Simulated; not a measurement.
# From PBE to G0W0: NiS2 (pentagonal sheet), part 2 of 2

Wanted: the fundamental gap of NiS2 (pentagonal sheet) with a many-body correction, and what it costs.

PBE, then G0W0 on it, plane waves, PAW. Known limits of the many-body steps: not at the basis limit; coarse mesh for a sheet; no spin polarisation; d states lean on the start.

So far. Step 2 (Bands along the symmetry lines): The gap is indirect, with the least direct gap 0.40 eV higher. Step 3 (G0W0 on the 4×4×1 mesh): The gap on the mesh goes from 0.81 eV to 1.93 eV, a correction of +1.11 eV. Between the two edge states, bare exchange in place of the xc potential would open the gap by 8.73 eV, and correlation takes back 7.62 eV.

In doubt: one-shot GW on d or f shells is unsure (step 3), so the values of those runs are not to be relied on.

**3. G0W0 on the 4×4×1 mesh (continued)**

Level of this step: G0W0 on PBE, plane waves, PAW.

Limits: finite bands, cutoff and mesh; coarse mesh for a sheet; no spin polarisation; d states lean on the start. v1 is the top filled band, c1 the lowest empty one. Levels before and after the correction, in eV, zero at the valence-band top of each column:

|  | conduction bottom | valence top |
| --- | --- | --- |
| Kohn-Sham | 0.81 | 0.00 |
| G0W0 | 1.93 | 0.00 |

|  | level | occupation | energy (eV) |
| --- | --- | --- | --- |
| Kohn-Sham | Γ v2 | 2 | -0.472 |
| Kohn-Sham | Γ v1 | 2 | 0.000 |
| Kohn-Sham | Γ c1 | 0 | 1.280 |
| Kohn-Sham | Γ c2 | 0 | 2.151 |
| Kohn-Sham | (-0.5 -0.5 0) v2-v1 | 2 | -0.756 |
| Kohn-Sham | (-0.5 -0.5 0) c1-c2 | 0 | 0.814 |
| G0W0 | Γ v2 | 2 | -0.350 |
| G0W0 | Γ v1 | 2 | 0.000 |
| G0W0 | Γ c1 | 0 | 2.217 |
| G0W0 | Γ c2 | 0 | 3.029 |
| G0W0 | (-0.5 -0.5 0) v2-v1 | 2 | -0.694 |
| G0W0 | (-0.5 -0.5 0) c1-c2 | 0 | 1.928 |

How the two edges are built up, in eV (the quasiparticle level is the starting level plus Σx plus Σc less Vxc):

| run | edge | start | Σx | Σc | Vxc | Z | QP |
| --- | --- | --- | --- | --- | --- | --- | --- |
| G0W0 | valence top | -5.28 | -33.91 | 5.61 | -28.14 | 0.61 | -5.44 |
| G0W0 | conduction bottom | -4.47 | -26.11 | -2.01 | -29.08 | 0.64 | -3.51 |

**4. What spin-orbit coupling does to the gap**

Spin-orbit coupling can split or shift the edges; a non-collinear run measures by how much.

This step: DFT, PBE with spin-orbit coupling, plane waves, PAW.

Input file input.yaml:

```yaml
crystal:
  lattice:
    - [5.2194619928, 0.0, 0.0]
    - [0.0, 5.3295523512, 0.0]
    - [0.0, 0.0, 25.5]
  atoms:
    - { symbol: Ni, position: [0.0, 0.0, 0.5] }
    - { symbol: Ni, position: [0.5, 0.5, 0.5] }
    - { symbol: S, position: [0.1173714194, 0.3756028485, 0.4774467022] }
    - { symbol: S, position: [0.8826285806, 0.6243971515, 0.5225532978] }
    - { symbol: S, position: [0.3826285806, 0.8756028485, 0.4774467022] }
    - { symbol: S, position: [0.6173714194, 0.1243971515, 0.5225532978] }
  periodic: [true, true, false]
kpoints:
  mp_grid: { grid: [4, 4, 1] }
  band_path:
    path: [[0, 0, 0], [0.5, 0, 0], [0.5, 0.5, 0], [0, 0.5, 0], [0, 0, 0]]
    npoints: 10
hamiltonian:
  xc: pbe
scf:
  occupations: { method: fermi_dirac, width: 0.02 }
  n_extra_bands: 12
magnetization:
  noncollinear: true
  spin_orbit: true
output:
  eigenvalues: true
```

On the command line:

```
> dft run input.yaml --threads 8 --pin off --max-ram 17510MiB --backend cpu --events-out ev --progress --plain --runs-dir out
```

Numbers of over 12 decimals in the logs are rounded to 6 here.

The log of the run:

```text
[...]
non-collinear run that drives no moment, with spin-orbit: no starting moment large enough to seed its density (crystal.atoms[].spin), no starting occupations that ask for one, no magnetisation constraint and no magnetic field, so the semilocal B_xc is pinned to zero
Crystal: 6 atoms, lattice volume = 709.344 Å³
Basis set: ecut = 420 eV, 13853 PW (Γ)
Bands: 72, of which v1, the nominal top of the filled ones, is band 60 counted from 1 (59 counted from 0)
Symmetry: 4 space group operations + 4 with time reversal
[...]
k-points: 9 of 16
Projection manifold: j_resolved (fully-relativistic pseudo-atomic orbitals)
[...]
SCF iter   1: F=—  HF=-15292.529153 eV  |F-HF|=—  |Δ(HF+E_count)|=         —  Δρ=5.17e-2  dr2=1.60e1  dr2_m=0.00e0 (ungated)  ethr=3.10e-3  |M|=0.00e0 ∫|m|=0.00e0 μB  |m|>n=0.0e0 m-floor=0.0e0 τ_xc=0.0e0  β_m=0.30  ⟨swp⟩=13.8  Hψ=2253  notcnv=0  defer=2
[...]
spin=Noncollinear: Resta preconditioning applied to the charge; magnetization (m_x, m_y, m_z) channels mix plain (no charge-response kernel on spin).
SCF iter   2: F=—  HF=-15291.906179 eV  |F-HF|=—  |Δ(HF+E_count)|=   6.23e-1  Δρ=5.92e-2  dr2=1.38e1  dr2_m=0.00e0 (ungated)  ethr=3.10e-3  |M|=0.00e0 ∫|m|=0.00e0 μB  |m|>n=0.0e0 m-floor=0.0e0 τ_xc=0.0e0  β_m=0.23  ⟨swp⟩=4.1  Hψ=825  notcnv=0  defer=36
[...]
SCF iter  11: F=-15289.889929 eV  HF=-15289.889929 eV  |F-HF|=1.03e-8  |Δ(HF+E_count)|=   5.06e-8  Δρ=1.64e-6  dr2=1.72e-8  dr2_m=0.00e0 (ungated)  ethr=1.67e-10  |M|=0.00e0 ∫|m|=0.00e0 μB  |m|>n=0.0e0 m-floor=0.0e0 τ_xc=0.0e0  ⟨swp⟩=20.7  Hψ=1891  notcnv=0
SCF 1 converged in 11 iterations: F = -15289.889929 eV  dr2 = 1.72e-8
[...]
SCF converged after 11 iterations
Magnetization: |M| = 0.0000 μB,  M = (+0.0000, +0.0000, +0.0000) μB
Absolute magnetization: 0.0000 μB (∫|m|)
  site 0: m = (+0.0000, +0.0000, +0.0000) μB, |m| = 0.0000 μB  (R = 0.90 Å)
  site 1: m = (+0.0000, +0.0000, +0.0000) μB, |m| = 0.0000 μB  (R = 0.90 Å)
  site 2: m = (+0.0000, +0.0000, +0.0000) μB, |m| = 0.0000 μB  (R = 0.88 Å)
  site 3: m = (+0.0000, +0.0000, +0.0000) μB, |m| = 0.0000 μB  (R = 0.88 Å)
  site 4: m = (+0.0000, +0.0000, +0.0000) μB, |m| = 0.0000 μB  (R = 0.88 Å)
  site 5: m = (+0.0000, +0.0000, +0.0000) μB, |m| = 0.0000 μB  (R = 0.88 Å)
Free energy (F): -15289.889929 eV
[...]
Internal energy: -15289.889929 eV  (E = F + TS)
E sigma→0 (E₀):  -15289.889929 eV
Fermi energy:    -4.882306 eV
[...]
--- Band table (eV; the first three rows and the last of 9) ---
  k-point 0: bands = [... 56 lower, -5.7437, -5.7437, -5.2799, -5.2799, -4.0040, -4.0040, -3.1339, -3.1339, ... 8 higher]
  k-point 1: bands = [... 56 lower, -5.7942, -5.7942, -5.4000, -5.4000, -4.0983, -4.0983, -3.7391, -3.7391, ... 8 higher]
  k-point 2: bands = [... 56 lower, -5.6900, -5.6900, -5.6900, -5.6900, -4.0233, -4.0233, -4.0233, -4.0233, ... 8 higher]
  k-point 8: bands = [... 56 lower, -6.0607, -6.0607, -5.9956, -5.9956, -4.4802, -4.4802, -4.4588, -4.4588, ... 8 higher]
```

Elapsed: 39 s, on 8 threads of Intel Xeon 6975P-C (Granite Rapids), shared host; peak memory 5.2 GiB.

Numbers from this step:

- filled bands: 60
- gap: 0.7998 eV
- valence top at: Γ
- conduction bottom at: S
- least direct gap: 1.211 eV
- cell height: 25.5 Å
- thickness between outer atoms: 1.150 Å
- ionisation potential (top face): 5.280 eV
- electron affinity (top face): 4.480 eV

The gap stands −0.01 eV against PBE.

With spin-orbit coupling the PBE gap goes from 0.814 eV to 0.800 eV, a change of −0.014 eV, read at the same corners and edge points and on the mesh. Added to the G0W0 gap, 1.928 eV, it gives 1.914 eV.

**5. What came out**

```
PBE gap                    : 0.81 eV, indirect
G0W0 gap on the mesh       : 1.93 eV, from k = Γ to k = (-0.500, -0.500, 0.000)
with the spin-orbit change : 1.91 eV
GW settings                : 4×4×1 mesh, 844 empty bands, screening to 65 eV
known limits               : not at the basis limit; coarse mesh for a sheet; no spin polarisation; d states lean on the start
```

G0W0 changes the gap by +1.11 eV, from 0.81 eV to 1.93 eV on the mesh: the valence edge shifts by −0.16 eV and the conduction edge by +0.96 eV on the run's own scale; in a sheet such absolute shifts are far from their band limit. Z is 0.61 and 0.64 at the edges, low enough that weight is lost to satellites. The GW step took 4.3 min, about 52 times the 5 s of the PBE step. The run is at finite bands, cutoff and mesh; with a second rung (874 bands and 65 eV gave 1.93 eV, 1580 bands and 97.5 eV 1.80 eV), a line in one over the bands estimates the limit at 1.65 eV on this mesh. The mesh in the plane is coarse for a sheet; gap and any exciton binding can still move on denser ones. The runs have no spin polarisation. For a closed low-spin shell that is the natural state; where a d or f shell is open it is a constraint, and the gap is then not the crystal's own. With d states at the gap, one-shot GW leans hard on its start.

[Paths, hosts, dates, memory and timing lines, banners, echoed tables and standing remarks are left out of the program output.]

[Logs are printed without paths, hosts, clocks, repeated set-up lines and the standing remarks that a program may print on its own settings, such as how far it seeks lower states.]

[Runs of the session that timed out or met a known fault of the program may be left out.]

[Cells called generated may have been cut or substituted from an entry of the Crystallography Open Database or the Materials Project.]

[Hosts, paths, dates, database ids (printed as entryN), source tags and the programs' standing remarks are cut or masked in the printed files.]
